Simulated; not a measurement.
# A defect in a wire: InAs wire along [110], 2 atoms a period, H-terminated, Co and Co in place of neighbours In and As, part 3 of 5

Wanted: the relaxed defect and the transmission past it, beside the channels of the perfect wire.

DFT PBE, plane waves, PAW; relaxation of a wire's period (the session's first sound run).

So far. Step 2 (The relaxed wire): The cell's length comes to 4.531 Å with spin left out. Step 3 (The wire at its relaxed period): At the computed energy nearest the Fermi level there are 0 channels a spin; the gap is 3.32 eV.

**4. Relaxation of the scattering region**

This step: DFT PBE, plane waves, PAW; relaxation of a junction in a wire, ends held.

System of this step: InAs wire along [110], 2 atoms a period, H-terminated, Co and Co in place of neighbours In and As. The cell holds 42 atoms: 28 H, 6 In, 6 As and 2 Co. Its edges and angles: a = 10.270 Å, b = 9.707 Å, c = 31.715 Å, α = 90.0°, β = 90.0°, γ = 90.0°. Regions: held atoms, 24 atoms (16 H, 4 In and 4 As); free atoms, 18 atoms (12 H, 2 In, 2 Co and 2 As). Vacuum lies along a and b. The structure's axis is c.

18 atoms at the defect are free to relax, while 24 stay where the perfect wire has them, so that the ends still repeat as a lead. The cutoff is set under the files' recommended one to save time.

The input, input.yaml:

```yaml
crystal:
  lattice:
    - [10.27, 0.0, 0.0]
    - [0.0, 9.707, 0.0]
    - [0.0, 0.0, 31.7150433963]
  atoms:
    - { symbol: H, position: [0.347768556, 0.660772766, 0.0] }
    - { symbol: In, position: [0.420752093, 0.499985981, 0.0] }
    - { symbol: As, position: [0.566915626, 0.499985981, 0.071428571] }
    - { symbol: H, position: [0.664873717, 0.382970602, 0.071428571] }
    - { symbol: H, position: [0.664873717, 0.617001359, 0.071428571] }
    - { symbol: H, position: [0.347768556, 0.339199195, 0.0] }
    - { symbol: H, position: [0.347768556, 0.660772766, 0.142857143] }
    - { symbol: In, position: [0.420752093, 0.499985981, 0.142857143] }
    - { symbol: As, position: [0.566915626, 0.499985981, 0.214285714] }
    - { symbol: H, position: [0.664873717, 0.382970602, 0.214285714] }
    - { symbol: H, position: [0.664873717, 0.617001359, 0.214285714] }
    - { symbol: H, position: [0.347768556, 0.339199195, 0.142857143] }
    - { symbol: H, position: [0.347768556, 0.660772766, 0.285714286] }
    - { symbol: In, position: [0.420752093, 0.499985981, 0.285714286] }
    - { symbol: Co, position: [0.566915626, 0.499985981, 0.357142857] }
    - { symbol: H, position: [0.664873717, 0.382970602, 0.357142857] }
    - { symbol: H, position: [0.664873717, 0.617001359, 0.357142857] }
    - { symbol: H, position: [0.347768556, 0.339199195, 0.285714286] }
    - { symbol: H, position: [0.347768556, 0.660772766, 0.428571429] }
    - { symbol: Co, position: [0.420752093, 0.499985981, 0.428571429], spin: 0.2 }
    - { symbol: As, position: [0.566915626, 0.499985981, 0.5] }
    - { symbol: H, position: [0.664873717, 0.382970602, 0.5] }
    - { symbol: H, position: [0.664873717, 0.617001359, 0.5] }
    - { symbol: H, position: [0.347768556, 0.339199195, 0.428571429] }
    - { symbol: H, position: [0.347768556, 0.660772766, 0.571428571] }
    - { symbol: In, position: [0.420752093, 0.499985981, 0.571428571] }
    - { symbol: As, position: [0.566915626, 0.499985981, 0.642857143] }
    - { symbol: H, position: [0.664873717, 0.382970602, 0.642857143] }
    - { symbol: H, position: [0.664873717, 0.617001359, 0.642857143] }
    - { symbol: H, position: [0.347768556, 0.339199195, 0.571428571] }
    - { symbol: H, position: [0.347768556, 0.660772766, 0.714285714] }
    - { symbol: In, position: [0.420752093, 0.499985981, 0.714285714] }
    - { symbol: As, position: [0.566915626, 0.499985981, 0.785714286] }
    - { symbol: H, position: [0.664873717, 0.382970602, 0.785714286] }
    - { symbol: H, position: [0.664873717, 0.617001359, 0.785714286] }
    - { symbol: H, position: [0.347768556, 0.339199195, 0.714285714] }
    - { symbol: H, position: [0.347768556, 0.660772766, 0.857142857] }
    - { symbol: In, position: [0.420752093, 0.499985981, 0.857142857] }
    - { symbol: As, position: [0.566915626, 0.499985981, 0.928571429] }
    - { symbol: H, position: [0.664873717, 0.382970602, 0.928571429] }
    - { symbol: H, position: [0.664873717, 0.617001359, 0.928571429] }
    - { symbol: H, position: [0.347768556, 0.339199195, 0.857142857] }
magnetization:
  spin_polarized: true
kpoints:
  mp_grid: { grid: [1, 1, 1] }
scf:
  occupations: { method: fermi_dirac, width: 0.1 }
hamiltonian:
  xc: pbe
relax:
  constraints:
    - { sites: [0, 1, 2, 3, 4, 5, 6, 7, 8, 9, 10, 11, 30, 31, 32, 33, 34, 35, 36, 37, 38, 39, 40, 41] }
  f_tol: 0.06
  max_steps: 35
basis:
  ecutwfc: "350 eV"
```

On the command line:

```console
$ dft run input.yaml --threads 4 --pin off --max-ram 16384MiB --backend cpu --events-out ev --progress --plain --runs-dir out
```

Numbers of over 12 decimals in the logs are rounded to 6 here.

The program printed:

```text
[...]
Crystal: 42 atoms, lattice volume = 3161.701 Å³
Basis set: ecut = 350 eV, 47059 PW (Γ), exchange–correlation on 128×120×400 points (8 copies of the dense FFT grid, shifted against one another)
Bands: 158, of which v1, the nominal top of the filled ones, is band 115 counted from 1 (114 counted from 0)
Symmetry: 2 space group operations
[...]
k-points: 1
[...]
Starting moments: Σ|m| = 0.2 μB on 1 of 42 sites
[...]
SCF iter   1: F=—  HF=-73410.624206 eV  |F-HF|=—  |Δ(HF+E_count)|=         —  Δρ=1.43e-2 (↑1.43e-2 ↓1.42e-2)  dr2=2.55e1  dr2_m=5.74e-2  M=0.448 μB ∫|m|=0.487 μB  β_m=0.30  ethr=3.10e-3  ⟨swp⟩=6.0  Hψ=1274  notcnv=0  defer=40
[...]
spin=Collinear: LDOS preconditioning applied to the charge; magnetization (m = ρ↑ − ρ↓) channel mixes plain (no charge-response kernel on spin).
SCF iter   2: F=—  HF=-73406.532843 eV  |F-HF|=—  |Δ(HF+E_count)|=    4.09e0  Δρ=8.90e-3 (↑8.90e-3 ↓8.88e-3)  dr2=9.24e0  dr2_m=9.08e-2  M=0.601 μB ∫|m|=0.674 μB  β_m=0.51  ethr=3.10e-3  ⟨swp⟩=2.0  Hψ=462  notcnv=0  defer=64
[...]
SCF iter  28: F=-73405.715478 eV  HF=-73405.715486 eV  |F-HF|=8.50e-6  |Δ(HF+E_count)|=   1.68e-5  Δρ=3.27e-5 (↑7.27e-6 ↓3.27e-5)  dr2=1.92e-5  dr2_m=8.18e-6  M=3.795 μB ∫|m|=4.338 μB  ethr=1.07e-8  ⟨swp⟩=1.5  Hψ=871  notcnv=0
SCF 1 converged in 28 iterations: F = -73405.715478 eV  dr2 = 1.92e-5
[...]
relax step   1: F+E_penalty+E_count = -73405.71547760 eV  Δ(F+E_penalty+E_count) = +0.000e0 eV  max|allowed force component| = 1.261e0 eV/Å  Δτ_max = 0.0000 Å  (28 SCF iters, dr2 threshold 9.00e-5 eV, accepted)
[...]
Starting moments: Σ|m| = 0.2 μB on 1 of 42 sites; this step starts from the density that it was given
[...]
SCF iter   9: F=-73406.568250 eV  HF=-73406.568256 eV  |F-HF|=5.45e-6  |Δ(HF+E_count)|=   1.57e-6  Δρ=1.28e-5 (↑4.13e-6 ↓1.28e-5)  dr2=7.34e-6  dr2_m=1.37e-6  M=3.727 μB ∫|m|=4.134 μB  ethr=7.53e-9  ⟨swp⟩=1.0  Hψ=849  notcnv=0
SCF 2 converged in 9 iterations: F = -73406.568250 eV  dr2 = 7.34e-6
[...]
relax step   2: F+E_penalty+E_count = -73406.56825014 eV  Δ(F+E_penalty+E_count) = -8.528e-1 eV  max|allowed force component| = 9.787e-1 eV/Å  Δτ_max = 0.1968 Å  (9 SCF iters, dr2 threshold 9.94e-5 eV, accepted)
SCF iter   1: F=—  HF=-73406.208517 eV  |F-HF|=—  |Δ(HF+E_count)|=         —  Δρ=9.90e-3 (↑9.66e-3 ↓9.90e-3)  dr2=5.82e-1  dr2_m=2.58e0  M=3.799 μB ∫|m|=4.144 μB  β_m=0.30  ethr=1.66e-3  ⟨swp⟩=4.0  Hψ=771  notcnv=0  defer=41
[...]
SCF iter   9: F=-73407.002679 eV  HF=-73407.002682 eV  |F-HF|=2.57e-6  |Δ(HF+E_count)|=   3.80e-6  Δρ=1.16e-5 (↑4.34e-6 ↓1.16e-5)  dr2=4.12e-6  dr2_m=1.27e-6  M=3.728 μB ∫|m|=4.044 μB  ethr=9.03e-9  ⟨swp⟩=1.0  Hψ=786  notcnv=0
SCF 3 converged in 9 iterations: F = -73407.002679 eV  dr2 = 4.12e-6
[...]
relax step   3: F+E_penalty+E_count = -73407.00267902 eV  Δ(F+E_penalty+E_count) = -4.344e-1 eV  max|allowed force component| = 5.302e-1 eV/Å  Δτ_max = 0.1948 Å  (9 SCF iters, dr2 threshold 5.99e-5 eV, accepted)
[... from here on, the SCF cycles and remarks between the steps are left out ...]
relax step   4: F+E_penalty+E_count = -73407.27819433 eV  Δ(F+E_penalty+E_count) = -2.755e-1 eV  max|allowed force component| = 5.246e-1 eV/Å  Δτ_max = 0.1949 Å  (8 SCF iters, dr2 threshold 8.25e-5 eV, accepted)
relax step   5: F+E_penalty+E_count = -73407.54159211 eV  Δ(F+E_penalty+E_count) = -2.634e-1 eV  max|allowed force component| = 4.942e-1 eV/Å  Δτ_max = 0.1952 Å  (10 SCF iters, dr2 threshold 8.08e-5 eV, accepted)
relax step   6: F+E_penalty+E_count = -73407.87472764 eV  Δ(F+E_penalty+E_count) = -3.331e-1 eV  max|allowed force component| = 4.969e-1 eV/Å  Δτ_max = 0.1931 Å  (11 SCF iters, dr2 threshold 1.00e-4 eV, accepted)
relax step   7: F+E_penalty+E_count = -73408.24023709 eV  Δ(F+E_penalty+E_count) = -3.655e-1 eV  max|allowed force component| = 4.954e-1 eV/Å  Δτ_max = 0.1949 Å  (9 SCF iters, dr2 threshold 1.00e-4 eV, accepted)
relax step   8: F+E_penalty+E_count = -73408.49322739 eV  Δ(F+E_penalty+E_count) = -2.530e-1 eV  max|allowed force component| = 4.459e-1 eV/Å  Δτ_max = 0.1948 Å  (9 SCF iters, dr2 threshold 1.00e-4 eV, accepted)
relax step   9: F+E_penalty+E_count = -73408.67085179 eV  Δ(F+E_penalty+E_count) = -1.776e-1 eV  max|allowed force component| = 1.890e-1 eV/Å  Δτ_max = 0.1967 Å  (8 SCF iters, dr2 threshold 1.00e-4 eV, accepted)
relax step  10: F+E_penalty+E_count = -73408.78841893 eV  Δ(F+E_penalty+E_count) = -1.176e-1 eV  max|allowed force component| = 1.883e-1 eV/Å  Δτ_max = 0.1950 Å  (10 SCF iters, dr2 threshold 6.42e-6 eV, accepted)
relax step  11: F+E_penalty+E_count = -73408.86356926 eV  Δ(F+E_penalty+E_count) = -7.515e-2 eV  max|allowed force component| = 1.544e-1 eV/Å  Δτ_max = 0.1949 Å  (11 SCF iters, dr2 threshold 6.37e-6 eV, accepted)
relax step  12: F+E_penalty+E_count = -73408.94165546 eV  Δ(F+E_penalty+E_count) = -7.809e-2 eV  max|allowed force component| = 2.117e-1 eV/Å  Δτ_max = 0.1971 Å  (10 SCF iters, dr2 threshold 1.60e-5 eV, accepted)
relax step  13: F+E_penalty+E_count = -73409.01488966 eV  Δ(F+E_penalty+E_count) = -7.323e-2 eV  max|allowed force component| = 1.190e-1 eV/Å  Δτ_max = 0.1993 Å  (10 SCF iters, dr2 threshold 3.01e-5 eV, accepted)
relax step  14: F+E_penalty+E_count = -73409.06387324 eV  Δ(F+E_penalty+E_count) = -4.898e-2 eV  max|allowed force component| = 2.059e-1 eV/Å  Δτ_max = 0.1962 Å  (14 SCF iters, dr2 threshold 4.48e-6 eV, accepted)
relax step  15: F+E_penalty+E_count = -73409.11534990 eV  Δ(F+E_penalty+E_count) = -5.148e-2 eV  max|allowed force component| = 1.696e-1 eV/Å  Δτ_max = 0.1917 Å  (15 SCF iters, dr2 threshold 1.34e-5 eV, accepted)
relax step  16: F+E_penalty+E_count = -73409.15392500 eV  Δ(F+E_penalty+E_count) = -3.858e-2 eV  max|allowed force component| = 2.991e-1 eV/Å  Δτ_max = 0.1949 Å  (11 SCF iters, dr2 threshold 1.95e-5 eV, accepted)
relax step  17: F+E_penalty+E_count = -73409.18511235 eV  Δ(F+E_penalty+E_count) = -3.119e-2 eV  max|allowed force component| = 3.156e-1 eV/Å  Δτ_max = 0.1901 Å  (9 SCF iters, dr2 threshold 6.07e-5 eV, accepted)
relax step  18: F+E_penalty+E_count = -73409.20888204 eV  Δ(F+E_penalty+E_count) = -2.377e-2 eV  max|allowed force component| = 2.423e-1 eV/Å  Δτ_max = 0.1975 Å  (7 SCF iters, dr2 threshold 9.96e-5 eV, accepted)
[...]
relax step  25: F+E_penalty+E_count = -73409.29104191 eV  Δ(F+E_penalty+E_count) = -4.449e-3 eV  max|allowed force component| = 8.193e-2 eV/Å  Δτ_max = 0.1949 Å  (17 SCF iters, accepted)
relax step  26: F+E_penalty+E_count = -73409.29217569 eV  Δ(F+E_penalty+E_count) = -1.134e-3 eV  max|allowed force component| = 6.816e-2 eV/Å  Δτ_max = 0.1533 Å  (18 SCF iters, accepted)
SCF iter   1: F=—  HF=-73409.277642 eV  |F-HF|=—  |Δ(HF+E_count)|=         —  Δρ=1.41e-3 (↑1.20e-3 ↓1.41e-3)  dr2=1.28e-2  dr2_m=4.40e-2  M=4.000 μB ∫|m|=4.317 μB  β_m=0.65  ethr=7.79e-5  ⟨swp⟩=3.0  Hψ=556  notcnv=0  defer=65
[...]
SCF iter  16: F=-73409.293740 eV  HF=-73409.293740 eV  |F-HF|=2.94e-8  |Δ(HF+E_count)|=   1.33e-8  Δρ=1.28e-6 (↑3.11e-7 ↓1.28e-6)  dr2=4.17e-8  dr2_m=1.71e-8  M=4.000 μB ∫|m|=4.319 μB  ethr=5.06e-12  ⟨swp⟩=2.0  Hψ=906  notcnv=0
SCF 27 converged in 16 iterations: F = -73409.293740 eV  dr2 = 4.17e-8
relax step  27: F+E_penalty+E_count = -73409.29374006 eV  Δ(F+E_penalty+E_count) = -1.564e-3 eV  max|allowed force component| = 3.222e-2 eV/Å  Δτ_max = 0.0388 Å  (16 SCF iters, accepted)
an SCF from ferromagnetic starting moments (0.00, 0.00, 0.00, 0.00, 0.00, 0.00, 0.00, 0.00, 0.00, 0.00, 0.00, 0.00, 0.00, 0.00, 1.51, 0.00, 0.00, 0.00, 0.00, 0.20, 0.00, 0.00, 0.00, 0.00, 0.00, 0.00, 0.00, 0.00, 0.00, 0.00, 0.00, 0.00, 0.00, 0.00, 0.00, 0.00, 0.00, 0.00, 0.00, 0.00, 0.00, 0.00 Bohr magnetons, atom by atom) was not made, so that it is not known whether that order lies lower: the deck asks for what bar [...]
SCF converged after 16 iterations
Magnetization: 3.9997 μB (116.9998 up, 113.0002 down)
Absolute magnetization: 4.3202 μB (∫|ρ↑−ρ↓|, with the PAW one-centre terms)
[...]
Per-site moments (μB) at R_I (Å): [(7.675838587583966e-6, 0.714206), (2.0349253150319525e-5, 0.714206), (7.278559131081648e-5, 0.625899), (-7.051008156436614e-6, 0.625899), (-7.051008156471209e-6, 0.625899), (7.675838587529804e-6, 0.714206), (0.000134331, 0.714206), (0.000123806, 0.714206), (0.000671282, 0.625899), (-4.9140354251159996e-5, 0.625899), (-4.9140354251140385e-5, 0.625899), (0.000134331, 0.714206), (-0.00 [...]
Free energy (F): -73409.293740 eV
[...]
Internal energy: -73409.127636 eV  (E = F + TS)
E sigma→0 (E₀):  -73409.210688 eV
Entropy (-TS):   -0.166104 eV (-3.955 meV/atom)
Fermi energy:    -3.437400 eV
[...]
--- Forces (eV/Å), atoms counted from 1 ---
  atom   1  H     -0.00226836     0.00513050    -0.01132437
  atom   2  In    -0.00324904     0.00000000     0.04741821
  atom   3  As    -0.00676916     0.00000000    -0.00463546
  atom   4  H      0.01022266    -0.01048786    -0.00757036
  atom   5  H      0.01022266     0.01048786    -0.00757036
  atom   6  H     -0.00226836    -0.00513050    -0.01132437
  atom   7  H      0.00312013     0.00557097    -0.01203745
  atom   8  In    -0.04079713     0.00000000     0.06583289
  atom   9  As    -0.07277725     0.00000000     0.23348849
  atom  10  H      0.05034101    -0.00437091    -0.06107475
  atom  11  H      0.05034101     0.00437091    -0.06107475
  atom  12  H      0.00312013    -0.00557097    -0.01203745
  atom  13  H     -0.00790692     0.00771153    -0.00593005
  atom  14  In     0.00162802     0.00000000     0.00021630
  atom  15  Co     0.00118186     0.00000000     0.01370604
  atom  16  H     -0.00074215     0.00100219     0.00050822
  atom  17  H     -0.00074215    -0.00100219     0.00050822
  atom  18  H     -0.00790692    -0.00771153    -0.00593005
  atom  19  H     -0.00691300    -0.00591482    -0.00905954
  atom  20  Co     0.01328196     0.00000000     0.03221754
  atom  21  As    -0.02591277     0.00000000    -0.02385737
  atom  22  H      0.02312693     0.01890775     0.00285412
  atom  23  H      0.02312693    -0.01890775     0.00285412
  atom  24  H     -0.00691300     0.00591482    -0.00905954
  atom  25  H     -0.00033509     0.00039749     0.00890180
  atom  26  In    -0.00564414     0.00000000    -0.01210241
  atom  27  As     0.00957394     0.00000000    -0.01654993
  atom  28  H     -0.01155707     0.00178750    -0.00142685
  atom  29  H     -0.01155707    -0.00178750    -0.00142685
  atom  30  H     -0.00033509    -0.00039749     0.00890180
  atom  31  H      0.00062265     0.01195026    -0.00666976
  atom  32  In    -0.00470706     0.00000000    -0.08737754
  atom  33  As     0.00023363     0.00000000    -0.03759584
  atom  34  H      0.01094700    -0.01058356    -0.00351027
  atom  35  H      0.01094700     0.01058356    -0.00351027
  atom  36  H      0.00062265    -0.01195026    -0.00666976
  atom  37  H     -0.00184054     0.00496759    -0.01126327
  atom  38  In    -0.00641845     0.00000000     0.05091822
  atom  39  As    -0.01353117     0.00000000    -0.01390700
  atom  40  H      0.01014252    -0.01047317    -0.00632779
  atom  41  H      0.01014252     0.01047317    -0.00632779
  atom  42  H     -0.00184054    -0.00496759    -0.01126327
  max |Σ_I F_I| component: 8.85e-5 eV/Å
--- Relaxed structure (27 steps of the walk, 27 accepted, 0 SCFs on fresh bases) ---
  F+E_penalty+E_count = -73409.29374006 eV   max|allowed force component| = 3.222e-2 eV/Å
  atoms:
    - { symbol: H, position: [0.347768556, 0.660773, 0.0] }
    - { symbol: In, position: [0.420752093, 0.499986, 0.0] }
    - { symbol: As, position: [0.566915626, 0.499986, 0.071428571] }
    - { symbol: H, position: [0.664873717, 0.382971, 0.071428571] }
    - { symbol: H, position: [0.664873717, 0.617001, 0.071428571] }
    - { symbol: H, position: [0.347768556, 0.339199, 0.0] }
    - { symbol: H, position: [0.347768556, 0.660773, 0.142857143] }
    - { symbol: In, position: [0.420752093, 0.499986, 0.142857143] }
    - { symbol: As, position: [0.566915626, 0.499986, 0.214285714] }
    - { symbol: H, position: [0.664873717, 0.382971, 0.214285714] }
    - { symbol: H, position: [0.664873717, 0.617001, 0.214285714] }
    - { symbol: H, position: [0.347768556, 0.339199, 0.142857143] }
    - { symbol: H, position: [0.364304, 0.656767, 0.292659] }
    - { symbol: In, position: [0.446026, 0.499986, 0.291775] }
    - { symbol: Co, position: [0.634595, 0.499986, 0.356936] }
    - { symbol: H, position: [0.580819, 0.382659, 0.329517] }
    - { symbol: H, position: [0.580819, 0.617313, 0.329517] }
    - { symbol: H, position: [0.364304, 0.343205, 0.292659] }
    - { symbol: H, position: [0.677790, 0.623418, 0.389071] }
    - { symbol: Co, position: [0.676512, 0.499986, 0.426379] }
    - { symbol: As, position: [0.655014, 0.499986, 0.503738] }
    - { symbol: H, position: [0.744643, 0.383878, 0.517962] }
    - { symbol: H, position: [0.744643, 0.616094, 0.517962] }
    - { symbol: H, position: [0.677790, 0.376554, 0.389071] }
    - { symbol: H, position: [0.387525, 0.661470, 0.557246] }
    - { symbol: In, position: [0.457356, 0.499986, 0.562230] }
    - { symbol: As, position: [0.566152, 0.499986, 0.641476] }
    - { symbol: H, position: [0.665392, 0.383860, 0.643627] }
    - { symbol: H, position: [0.665392, 0.616112, 0.643627] }
    - { symbol: H, position: [0.387525, 0.338502, 0.557246] }
    - { symbol: H, position: [0.347768556, 0.660773, 0.714286] }
    - { symbol: In, position: [0.420752093, 0.499986, 0.714286] }
    - { symbol: As, position: [0.566915626, 0.499986, 0.785714] }
    - { symbol: H, position: [0.664873717, 0.382971, 0.785714] }
    - { symbol: H, position: [0.664873717, 0.617001, 0.785714] }
    - { symbol: H, position: [0.347768556, 0.339199, 0.714286] }
    - { symbol: H, position: [0.347768556, 0.660773, 0.857143] }
    - { symbol: In, position: [0.420752093, 0.499986, 0.857143] }
    - { symbol: As, position: [0.566915626, 0.499986, 0.928571] }
    - { symbol: H, position: [0.664873717, 0.382971, 0.928571] }
    - { symbol: H, position: [0.664873717, 0.617001, 0.928571] }
    - { symbol: H, position: [0.347768556, 0.339199, 0.857143] }
```

The job ended after 20 min (4 threads of Arm Neoverse N1, shared host; peak memory 2.9 GiB).

Relaxation path (22 of 27):

```csv
step,energy less that of the first step (eV),largest force component (eV/Å)
1,0.0000,1.2609
2,-0.8528,0.9787
3,-1.2872,0.5302
5,-1.8261,0.4942
6,-2.1592,0.4969
7,-2.5248,0.4954
8,-2.7777,0.4459
10,-3.0729,0.1883
11,-3.1481,0.1544
12,-3.2262,0.2117
13,-3.2994,0.1190
15,-3.3999,0.1696
16,-3.4384,0.2991
17,-3.4696,0.3156
18,-3.4934,0.2423
20,-3.5290,0.0649
21,-3.5413,0.0810
22,-3.5519,0.1122
23,-3.5632,0.0654
25,-3.5756,0.0819
26,-3.5767,0.0682
27,-3.5783,0.0322
```

Forces are held to the 2 operations that the run works with; a distortion that breaks them can't arise in this run.

The atoms that moved most (Å):

```csv
atom,dx,dy,dz,length
H24,3.389,0.363,-1.253,3.632
H19,3.389,-0.363,-1.253,3.632
Co20,2.627,0.000,-0.070,2.628
H17,-0.863,0.003,-0.876,1.230
H16,-0.863,-0.003,-0.876,1.230
H22,0.819,0.009,0.570,0.998
H23,0.819,-0.009,0.570,0.998
As21,0.905,0.000,0.119,0.913
```

This step gave:

```yaml
energy_at_zero_smearing: -73409.2107 eV
total_moment: 4.000 μB
absolute_moment: 4.320 μB
```

Site moment by element, in μB:

```csv
element,atoms,mean,spread (r.m.s.),least,largest
H,28,0.00,0.00,-0.01,0.01
In,6,0.00,0.00,0.00,0.00
As,6,0.00,0.00,0.00,0.00
Co,2,1.55,0.33,1.22,1.87
```

The atoms farthest from the mean of their element:

```csv
atom,"x, y, z (Å)",site moment (μB)
Co20,"6.95, 4.85, 13.52",1.87
Co15,"6.52, 4.85, 11.32",1.22
H17,"5.97, 5.99, 10.45",-0.01
H16,"5.97, 3.71, 10.45",-0.01
H22,"7.65, 3.73, 16.43",0.01
H23,"7.65, 5.98, 16.43",0.01
H24,"6.96, 3.66, 12.34",0.00
H19,"6.96, 6.05, 12.34",0.00
```

The largest force component on a free atom ends at 0.032 eV/Å, under the limit of 0.06. The first Co ends nearest to H at 1.54 Å, H at 1.54 Å, H at 1.63 Å, H at 1.63 Å, Co at 2.24 Å and In at 2.83 Å; its sphere holds +1.22 μB. 2 atoms of the wire itself, hydrogen apart, moved by over 0.45 Å, up to 0.91 Å.

[end of part 3 of 5]

[Logs are printed without paths, hosts, clocks, repeated set-up lines and the standing remarks that a program may print on its own settings, such as how far it seeks lower states.]

[Hosts, paths, dates, database ids (printed as entryN), source tags and the programs' standing remarks are cut or masked in the printed files.]
